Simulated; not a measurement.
## H-type WS2 bilayer (3R stacking) in a perpendicular field

Wanted: the out-of-plane response of the H-type WS2 bilayer (3R stacking). A positive field points along +c.

Calculated with an electronic-structure code; plane-wave DFT, RPBE-D3(BJ), built-in PAW, in the first sound run; inputs show where later runs differ.

This is a report of a sequence of runs, with most program output left out.

## 1. The starting structure

The cell holds 6 atoms: 4 S and 2 W. Its edges and angles: a = 3.180 Å, b = 3.180 Å, c = 27.951 Å, α = 90.0°, β = 90.0°, γ = 120.0°. Regions: layer 1: 2H-WS2, 3 atoms (2 S and 1 W); layer 2: 2H-WS2, 3 atoms (2 S and 1 W). Vacuum lies along c.

## 2. Relaxation

The starting cell is a guess, so the in-plane lattice and the atoms are relaxed first, with the slab cut off from its images along the normal. The program lengthens the vector along the normal by itself, so c and the volume that it reports differ from the typed ones.

File input.yaml:

```yaml
crystal:
  lattice:
    - [3.18, 0.0, 0.0]
    - [-1.59, 2.753960784, 0.0]
    - [0.0, 0.0, 27.9512404648]
  atoms:
    - { symbol: S, position: [0.3333333333, 0.6666666667, 0.3219892874] }
    - { symbol: W, position: [0.0, 0.0, 0.3841622031] }
    - { symbol: S, position: [0.3333333333, 0.6666666667, 0.4463351188] }
    - { symbol: S, position: [0.6666666667, 0.3333333333, 0.5536648812] }
    - { symbol: W, position: [0.3333333333, 0.6666666667, 0.6158377969] }
    - { symbol: S, position: [0.6666666667, 0.3333333333, 0.6780107126] }
  periodic: [true, true, false]
kpoints:
  mp_grid: { grid: [12, 12, 1] }
hamiltonian:
  xc: rpbe
  dispersion: d3bj
scf:
  occupations: { method: fermi_dirac, width: 0.05 }
  convergence: { dr2_threshold: 1.0e-09 }
relax:
  f_tol: 0.004
  max_steps: 90
  cell: {}
output:
  write_potential: true
  write_density: true
  volumetric_format: npy
```

Started as:

```bash
$ dft run input.yaml --threads 4 --pin off --max-ram 6144MiB --backend cpu --events-out ev --progress --plain --runs-dir out
```

The job ended after 83 s (4 threads of Arm Neoverse V1, shared host; peak memory 0.73 GiB; 5.4 min of CPU time).

The steps of the relaxation:

```csv
step,energy less that of the first step (eV),largest force component (eV/Å),volume (Å³)
1,0.0000,3.3160,382.73
2,-1.7610,0.5550,364.12
3,-1.9720,0.2448,334.98
4,-2.1104,0.1856,342.75
5,-2.1542,0.2526,343.08
6,-2.1586,0.1175,344.44
7,-2.1608,0.0070,344.80
8,-2.1609,0.0008,344.84
9*,-2.1588,0.0008,344.84
```

Relaxation steps marked * repeat the geometry before them on a plane-wave basis chosen anew for their cell, so energy and pressure can jump there.

Forces are held to the 6 operations that the run works with; a distortion that breaks them can't arise in this run.

```csv
cell as run,before,after,change
a (Å),3.180,3.018,-5.1 %
b (Å),3.180,3.018,-5.1 %
```

The atoms that moved most (Å, along periodic axes as changes of fractional coordinates times the final cell, across vacuum about the mean position):

```
atom     dx     dy      dz  length
  S1  0.000  0.000   0.605   0.605
  S6  0.000  0.000  -0.604   0.604
  W2  0.000  0.000   0.468   0.468
  W5  0.000  0.000  -0.465   0.465
  S4  0.000  0.000  -0.323   0.323
  S3  0.000  0.000   0.321   0.321
```

Final coordinates:

```xyz
6
Lattice="3.0185 0.0000 0.0000 -1.5092 2.6141 0.0000 0.0000 0.0000 43.7025" Properties=species:S:1:pos:R:3
S     0.0000    1.7427    9.6045
W     0.0000    0.0000   11.2055
S     0.0000    1.7427   12.7964
S     1.5092    0.8714   15.1522
W     0.0000    1.7427   16.7483
S     1.5092    0.8714   18.3468
```

The lattice constant a goes from 3.180 to 3.018 Å.

## 3. Atoms held, field 0

A sawtooth potential applies the field, turning back in the middle of the vacuum. With the dipole correction the typed value is the field outside the slab. The induced dipole is small, so the SCF threshold is tight.

The cell differs from the one that the last finished run ended in (c 43.702 → 26.742 Å).

File input.yaml:

```yaml
crystal:
  lattice:
    - [3.0184909647, 0.0, 0.0]
    - [-1.5092454823, 2.6140898565, 0.0]
    - [0.0, 0.0, 26.7422579688]
  atoms:
    - { symbol: S, position: [0.3333333333, 0.6666666667, 0.3365460019] }
    - { symbol: W, position: [0.0, 0.0, 0.3964126124] }
    - { symbol: S, position: [0.3333333333, 0.6666666667, 0.4559042294] }
    - { symbol: S, position: [0.6666666667, 0.3333333333, 0.5439936961] }
    - { symbol: W, position: [0.3333333333, 0.6666666667, 0.6036789538] }
    - { symbol: S, position: [0.6666666667, 0.3333333333, 0.6634539981] }
kpoints:
  mp_grid: { grid: [18, 18, 1] }
  band_path:
    path: [[0, 0, 0], [0.5, 0, 0], [0.33333333, 0.33333333, 0], [0, 0, 0]]
    npoints: 16
hamiltonian:
  xc: rpbe
  dispersion: d3bj
scf:
  occupations: { method: fermi_dirac, width: 0.02585 }
  convergence: { dr2_threshold: 1.0e-10 }
efield:
  axis: 3
  dipole_correction: true
  ramp_position: 0.97
  ramp_width: 0.06
  amplitude: 0
output:
  dos: { projected: true, e_range: [-6, 5] }
  bader: true
  write_potential: true
  write_density: true
  volumetric_format: npy
  elf: true
```

It took 27 s on 4 threads; peak memory 0.63 GiB; 1.8 min of CPU time.

This step gave:

| Quantity | Value |
| --- | --- |
| dipole along the normal | 0.008177 e·Å |
| gap along the path | 0.7759 eV |
| smallest direct gap along the path | 2.150 eV |
| step between the vacuum levels | -0.1875 eV |
| ionisation energy, upper face | 4.536 eV |
| electron affinity, upper face | 3.760 eV |
| ionisation energy, lower face | 4.724 eV |
| gap, the smaller of path and mesh | 0.7759 eV |

Running mean over a fixed 2.5 Å (it still follows the layers) of the planar mean; the ramp of the sawtooth is left out. Table of electron's electrostatic potential energy less the Fermi level by z:

```csv
z (Å),electron's electrostatic potential energy less the Fermi level (eV)
3.5,4.36
4.0,4.36
4.5,4.36
5.0,4.36
5.5,4.35
6.0,4.33
6.5,4.22
7.0,3.67
7.5,1.64
8.0,-1.22
8.5,-3.88
9.0,-7.16
9.5,-11.5
10.0,-13.6
10.5,-13.4
11.0,-13.6
11.5,-12.8
12.0,-9.14
12.5,-5.73
13.0,-4.97
13.5,-4.96
14.0,-5.17
14.5,-7.33
15.0,-11.4
15.5,-13.8
16.0,-13.6
16.5,-13.7
17.0,-13.1
17.5,-9.48
18.0,-5.45
18.5,-2.76
19.0,0.0896
19.5,2.70
20.0,3.86
20.5,4.11
21.0,4.16
21.5,4.17
22.0,4.17
22.5,4.17
23.0,4.17
23.5,4.17
```

The density of states has structure finer than the step of the table below, so its rows give means over 0.2 eV, whole bins alone (the curve runs from -6 to 1.86 eV). Peaks (eV: height): -5.61: 21.2, -5.28: 6.18, -4.84: 6.13, -3.11: 12.7, -2.22: 8.07, -2.06: 10.9, 1.83: 8.75.

Density of states against energy, zero at the Fermi level of the run, which the smearing sets inside the gap; means over each step:

```
energy (eV)  density of states (states/eV a cell)
       -5.8                                  3.65
       -5.6                                  7.33
       -5.4                                  2.90
       -5.2                                  3.95
       -5.0                                  3.68
       -4.8                                  5.54
       -4.6                                  5.00
       -4.4                                  3.31
       -4.2                                  2.86
       -4.0                                  4.07
       -3.8                                  4.28
       -3.6                                  5.07
       -3.4                                  5.99
       -3.2                                  6.48
       -3.0                                  4.39
       -2.8                                  4.64
       -2.6                                  3.60
       -2.4                                  3.53
       -2.2                                  5.18
       -2.0                                  5.46
       -1.8                                  3.34
       -1.6                                  2.10
       -1.4                                  1.31
       -1.2                                 0.650
       -1.0                                 0.210
       -0.8                                 0.182
       -0.6                                 0.158
       -0.4                                0.0861
       -0.2                                     0
        0.0                                     0
        0.2                                     0
        0.4                                 0.367
        0.6                                  1.28
        0.8                                  1.79
        1.0                                  1.28
        1.2                                  2.58
        1.4                                  3.98
        1.6                                  5.90
```

Projected DOS per atom over height of the atomic layer and energy from the Fermi level. Layers: S W S S W S from below.

Ten even steps from '_' (0.00 states/eV) to '@' (1.81 states/eV), each cell a mean:
```
::%%::--@@==
..==....++..
__..__..::..
__..____::__
____________
____________
____________
____________
__..________
..==..__::__
--**--::++::
--++::--**--
--::--------
++====--====
**==++====++
::----++==++
::--::==--==
--==--::--::
++++++====--
----::------
====------==
--==--::----
```
Columns: height of the atomic layer (Å) from 9 to 17.7 (not evenly spaced); rows upwards: energy from the Fermi level (eV) from -5.96 to 1.78.

The electronic bands at the labelled points (eV, zero at the Fermi level of the run, which the smearing sets inside the gap):

```
  point  band 23  band 24  band 25  band 26  band 27  band 28  band 29  band 30
      Γ    -2.39    -2.39    -2.09    -0.36     1.79     1.79     2.06     2.06
halfway    -2.79    -2.75    -2.50    -2.19     0.81     1.37     1.48     1.82
      M    -2.43    -2.39    -2.19    -1.94     2.17     2.38     2.56     2.61
halfway    -3.67    -3.46    -1.76    -1.46     1.82     1.96     2.26     2.64
      K    -4.13    -3.65    -1.31    -1.06     1.30     1.44     1.62     1.86
halfway    -2.82    -2.54    -2.22    -2.06     0.41     1.11     1.78     1.95
      Γ    -2.39    -2.39    -2.09    -0.36     1.79     1.79     2.06     2.06
```

ELF in the ca plane at fractional y = 0.667, with atoms of S and W within 0.2 Å of it. It is the smooth field of the valence electrons, not physical close to the nuclei.

Ten even steps from '0' (0.00) to '9' (0.94), each cell a mean:
```
00000000000000000123331243133310268876333467
00000000000000000012321243123210278876433467
00000000000000013677763222367762146764232257
00000000000000258998786323687897213442576434
00000000000001479994157424761399301224734632
00000000000001479993157424651389400124724632
00000000000001368997787323687797212432677423
00000000000000024678874222478873136763233247
```
Columns run along c (16.0 Å, from fractional 0.07 to 0.67 of the cell), rows up along a (3.0 Å). Atoms in or near the plane, at fractional coordinates: S at (0.34, 0.33), S at (0.46, 0.33), W at (0.60, 0.33).

Electrostatic potential energy in the ca plane at fractional y = 0.667, with atoms of S and W within 0.2 Å of it. With pseudopotentials it is smooth inside the atoms' cores, unlike the true potential.

Values in eV, 5 rows by 16 columns, each cell a mean:
```
  8   8   8   8   8   8   7   3 -13  -9   4   6  -3  -2   0  -2
  8   8   8   8   8   8   4  -3  -7  -5  -3   5   0  -3 -12  -2
  8   8   8   8   8   8  -9 -29  -2  -6 -30  -4   5 -13 -42 -11
  8   8   8   8   8   8 -12 -31  -3  -8 -31  -6   6 -16 -43 -14
  8   8   8   8   8   8   1 -13  -4  -4 -14   3   3  -5 -26  -4
```
Columns run along c (16.0 Å, from fractional 0.07 to 0.67 of the cell; values clipped at the 3rd and 97th percentile), rows up along a (3.0 Å). Atoms in or near the plane, at fractional coordinates: S at (0.34, 0.33), S at (0.46, 0.33), W at (0.60, 0.33).

Valence density in the ca plane at fractional y = 0.667, with atoms of S and W within 0.2 Å of it. It is the smooth field of the valence electrons, not physical close to the nuclei.

Ten steps, logarithmic in the rise over the least value, from '0' (0.0 e/Å³) to '9' (5.0 e/Å³), each cell a mean:
```
00000000000000000123444666444322245555444455
00000000000000000123344666443322245555444455
00000000000000001245555555555543234555565555
00000000000000002456665444566664323445898754
00000000000000013566566444665665322347999964
00000000000000013565566444665565322347999964
00000000000000012466665444566664323446899754
00000000000000001345555555555543234555566555
```
Columns run along c (16.0 Å, from fractional 0.07 to 0.67 of the cell), rows up along a (3.0 Å). Atoms in or near the plane, at fractional coordinates: S at (0.34, 0.33), S at (0.46, 0.33), W at (0.60, 0.33).

The gap is 0.78 eV, with the valence edge 4.54 eV and the conduction edge 3.76 eV under the upper vacuum level. Spin-orbit coupling, left out in this run, matters for the bands of elements this heavy.

## 4. Atoms held, field 0.1 V/Å

input.yaml: that of step 3 with these lines changed.

```diff
@@ -28,6 +28,4 @@
   ramp_width: 0.06
-  amplitude: 0
+  amplitude: 0.1
 output:
-  dos: { projected: true, e_range: [-6, 5] }
-  bader: true
   write_potential: true
@@ -35,2 +33 @@
   volumetric_format: npy
-  elf: true
```

The job ended after 16 s (4 threads; peak memory 0.61 GiB; 61 s of CPU time).

The dipole is 0.0530 e·Å, 0.0449 e·Å from its value without field, and the gap 0.785 eV.

## 5. Single point, field -0.1 V/Å

input.yaml: that of step 4 with these lines changed.

```diff
@@ -28,3 +28,3 @@
   ramp_width: 0.06
-  amplitude: 0.1
+  amplitude: -0.1
 output:
```

Run time: 16 s. Hardware: 4 threads; peak memory 0.62 GiB.

The dipole is -0.0367 e·Å, -0.0449 e·Å from its value without field, and the gap 0.764 eV.

## 6. Atoms held, field 0.2 V/Å

input.yaml: that of step 5 with these lines changed.

```diff
@@ -28,3 +28,3 @@
   ramp_width: 0.06
-  amplitude: -0.1
+  amplitude: 0.2
 output:
```

Run time: 16 s. Hardware: 4 threads; peak memory 0.62 GiB.

The dipole is 0.0979 e·Å, 0.0897 e·Å from its value without field, and the gap 0.792 eV.

## 7. Single point, field -0.2 V/Å

input.yaml: that of step 6 with these lines changed.

```diff
@@ -28,3 +28,3 @@
   ramp_width: 0.06
-  amplitude: 0.2
+  amplitude: -0.2
 output:
```

Run time: 16 s. Hardware: 4 threads; peak memory 0.62 GiB; 63 s of CPU time.

The dipole is -0.0816 e·Å, -0.0898 e·Å from its value without field, and the gap 0.750 eV.

## 8. Atoms held, field 0.35 V/Å

input.yaml: that of step 7 with these lines changed.

```diff
@@ -28,4 +28,6 @@
   ramp_width: 0.06
-  amplitude: -0.2
+  amplitude: 0.35
 output:
+  dos: { projected: true, e_range: [-6, 5] }
+  bader: true
   write_potential: true
@@ -33 +35,2 @@
   volumetric_format: npy
+  elf: true
```

Elapsed: 29 s, on 4 threads; peak memory 0.62 GiB; 1.9 min of CPU time.

The dipole is 0.165 e·Å, 0.157 e·Å from its value without field, and the gap 0.798 eV.

## 9. Response, atoms held

This step: plane-wave DFT, RPBE-D3(BJ), built-in PAW; response to a field along the normal, atoms held.

The dipoles give the slope, and the difference of two potentials shows where the field is screened.

Numbers from this step:

* equivalent conductor thickness p/(ε₀AE): 10.29 Å
* distance between the outer atoms: 8.742 Å

Table of dipole of the cell by applied field:

| applied field (V/Å) | dipole of the cell (e·Å) |
| --- | --- |
| -0.200 | -0.0816 |
| -0.100 | -0.0367 |
| 0.000 | 0.00818 |
| 0.100 | 0.0530 |
| 0.200 | 0.0979 |
| 0.350 | 0.165 |

Local field over the applied field, running mean. From the potentials at -0.1 and 0.1 V/Å; running mean over 2.5 Å. Table of local field over applied field by z:

z (Å), local field over applied field and a bar:
```
      4.5      0.999 ##############################
      5.0      0.996 ##############################
      5.5      0.989 ##############################
      6.0      0.969 #############################
      6.5      0.921 ############################
      7.0      0.817 ########################
      7.5      0.661 ###################
      8.0      0.486 ##############
      8.5      0.310 #########
      9.0      0.167 ####
      9.5      0.083 #
     10.0      0.051 
     10.5      0.038 
     11.0      0.042 
     11.5      0.055 #
     12.0      0.082 #
     12.5      0.118 ###
     13.0      0.142 ###
     13.5      0.147 ###
     14.0      0.130 ###
     14.5      0.096 ##
     15.0      0.061 #
     15.5      0.045 
     16.0      0.037 
     16.5      0.041 
     17.0      0.063 #
     17.5      0.119 ###
     18.0      0.234 ######
     18.5      0.399 ###########
     19.0      0.577 #################
     19.5      0.745 ######################
     20.0      0.878 ##########################
     20.5      0.951 ############################
     21.0      0.982 #############################
     21.5      0.993 ##############################
     22.0      0.998 ##############################
     22.5      0.999 ##############################
```

Electrons, planar mean, per unit field. Induced electron density against z:

z (Å), induced electron density (e/Å³ per V/Å) and a bar from the least value:
```
      4.5    0.00001 ##############
      5.0    0.00002 ##############
      5.5    0.00005 ##############
      6.0    0.00015 ###############
      6.5    0.00039 ################
      7.0    0.00098 ##################
      7.5    0.00234 ########################
      8.0    0.00371 ##############################
      8.5    0.00203 #######################
      9.0    0.00100 ##################
      9.5    0.00023 ###############
     10.0   -0.00054 ############
     10.5    0.00014 ###############
     11.0    0.00015 ###############
     11.5    0.00025 ###############
     12.0   -0.00068 ###########
     12.5   -0.00080 ###########
     13.0   -0.00104 ##########
     13.5    0.00051 ################
     14.0    0.00115 ###################
     14.5    0.00064 #################
     15.0    0.00018 ###############
     15.5   -0.00024 #############
     16.0   -0.00029 #############
     16.5    0.00019 ###############
     17.0    0.00044 ################
     17.5   -0.00097 ##########
     18.0   -0.00101 ##########
     18.5   -0.00328 
     19.0   -0.00320 
     19.5   -0.00153 #######
     20.0   -0.00061 ###########
     20.5   -0.00024 #############
     21.0   -0.00009 ##############
     21.5   -0.00003 ##############
     22.0   -0.00001 ##############
     22.5    0.00000 ##############
```

The smaller of the gaps on the path and on the k-mesh, counted as 0 under 0.03 eV. Gap against applied field:

```
applied field (V/Å)  gap (eV)
             -0.200     0.750
             -0.100     0.764
              0.000     0.776
              0.100     0.785
              0.200     0.792
              0.350     0.798
```

By hand: between -0.1 and 0.1 V/Å the dipole changes by 0.08973 e·Å, a slope of 0.4487 e·Å²/V. A perfect conductor of thickness t has p = ε₀AEt, so t = 180.95 × 0.4487 / 7.891 = 10.29 Å (e/ε₀ = 180.95 V·Å, A in Å²).

The induced dipole is that of a conductor 10.29 Å thick.

## 10. Field on, atoms free, field 0.1 V/Å

This step: plane-wave DFT, RPBE-D3(BJ), built-in PAW.

Now the atoms may follow the field. A weak field makes forces of meV/Å to tens of meV/Å, so the force tolerance is set well below the usual one.

input.yaml, the sections that differ from step 8:

```yaml
kpoints:
  mp_grid: { grid: [12, 12, 1] }
efield:
  axis: 3
  dipole_correction: true
  ramp_position: 0.97
  ramp_width: 0.06
  amplitude: 0.1
relax:
  f_tol: 0.001
  max_steps: 60
output:
  write_potential: true
  write_density: true
  volumetric_format: npy
# crystal, hamiltonian, scf: as in step 8
```

It took 11 s on 4 threads; peak memory 0.51 GiB.

Hardly anything moved in the relaxation; the energy changed by under 0.2 meV an atom.

This step gave:

| Property | Result |
| --- | --- |
| dipole along the normal | 0.05309 e·Å |

The relaxation took 3 steps and lowered the energy by 2.5e-6 eV; the largest force on the free atoms ends at 2.0e-5 eV/Å.

The dipole is 0.0531 e·Å, 0.0449 e·Å from its value without field, and the gap on the mesh 0.785 eV.

## 11. Relaxing in the field, field -0.1 V/Å

The opposite sign, again from the field-free geometry; the difference of the two cancels what relaxes without a field.

input.yaml: that of step 10 with these lines changed.

```diff
@@ -25,3 +25,3 @@
   ramp_width: 0.06
-  amplitude: 0.1
+  amplitude: -0.1
 relax:
```

Wall time 11 s (4 threads); peak memory 0.51 GiB.

No atom moved by 0.005 Å in the relaxation.

Numbers from this step:

- dipole along the normal: -0.03673 e·Å

The relaxation took 3 steps and lowered the energy by 1.3e-6 eV; the largest force on the free atoms ends at 1.0e-5 eV/Å.

The dipole is -0.0367 e·Å, -0.0449 e·Å from its value without field, and the gap on the mesh 0.765 eV.

(Part 1 of 2 ends here.)

[Logs are printed without paths, hosts, clocks, repeated set-up lines and the standing remarks that a program may print on its own settings, such as how far it seeks lower states.]

[Hosts, paths, dates, database ids (printed as entryN), source tags and the programs' standing remarks are cut or masked in the printed files.]

[Maps of the electrostatic potential energy from the program leave out the sawtooth potential of an applied field or a dipole correction, so their vacuum need not be flat; planar profiles and work functions include it.]

[The density of states shown here was stored with 400 of the rows of the run's finer table, so its peaks can read low, often by over a quarter, or be missed, and its means over a window can be off by a tenth or more.]
